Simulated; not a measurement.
# TiSe2 monolayer (2H): energy less the reference against strain, fitted and tested on a withheld row

System: TiSe2 monolayer (2H), 1 Ti and 2 Se in the cell. From the study “TiSe2 monolayer (2H) under uniaxial strain along a, the zigzag direction, with the width clamped”.

Method: DFT PBE, scalar-relativistic, plane waves, PAW; PAW set soft_1. Settings shared by all rows: cutoff 420 eV. The width is clamped, so the contraction across the strain that a free sheet shows is left out. The starting cell was built on a prototype and not taken from a measurement. Only the zone centre was solved, so an instability at another wavevector cannot show here.

Energies are extrapolated to zero smearing, and E0 is that at rest; the cell is clamped and the atoms are relaxed.

The table, with one value held back:

| strain (%) | energy less the reference (meV/atom) |
| --- | --- |
| -3 | 7.96 |
| -2 | 3.46 |
| -1 | 0.85 |
| 0 | 0.00 |
| 1 | 0.82 |
| 2 | 3.20 |
| 3 | 7.05 |
| 4 | ? |
| 5 | 18.81 |

Q: Choose a law, fit it, and give the withheld energy less the reference (strain = 4 %).

**Law.** Counted from rest, the energy starts with the square of the strain, and a cubic term holds the first anharmonic part. In symbols, E = c2 x² + c3 x³, x in %, with energy less the reference in meV/atom.

**Fit.** Least squares on 7 rows gives c2 = 0.83429 and c3 = -0.016418.

| strain (%) | computed | fit | computed − fit |
| --- | --- | --- | --- |
| -3 | 7.96 | 7.952 | 0.008 |
| -2 | 3.46 | 3.469 | -0.009 |
| -1 | 0.85 | 0.851 | -0.001 |
| 1 | 0.82 | 0.818 | 0.002 |
| 2 | 3.20 | 3.206 | -0.006 |
| 3 | 7.05 | 7.065 | -0.015 |
| 5 | 18.81 | 18.805 | 0.005 |

The cubic term is negative, so stretching costs less than compression of the same size.

**Prediction.** At strain = 4 % the law predicts 12.298 meV/atom. The computed value is 12.28 meV/atom, 0.018 below the prediction. The row lies between fitted rows, so this is an interpolation. The miss is 2.3 times the rms residual of the fit, 0.008.

Measured cost of this study's runs, whether or not they are used above (PBE, TiSe2, 3 atoms, cutoff 420 eV), all on 4 threads of Arm Neoverse V1, shared host:

| run | k-mesh | runs | wall time |
| --- | --- | --- | --- |
| cell relaxation | 6×6×1 | 1 | 13 s |
| cell relaxation | 9×9×1 | 2 | 16 to 20 s each |
| DFPT phonons | 9×9×1 | 9 | 53 to 82 s each |
| relaxation of atoms | 9×9×1 | 8 | 25 to 30 s each |

[Hosts, paths, dates, database ids (printed as entryN), source tags and the programs' standing remarks are cut or masked in the printed files.]
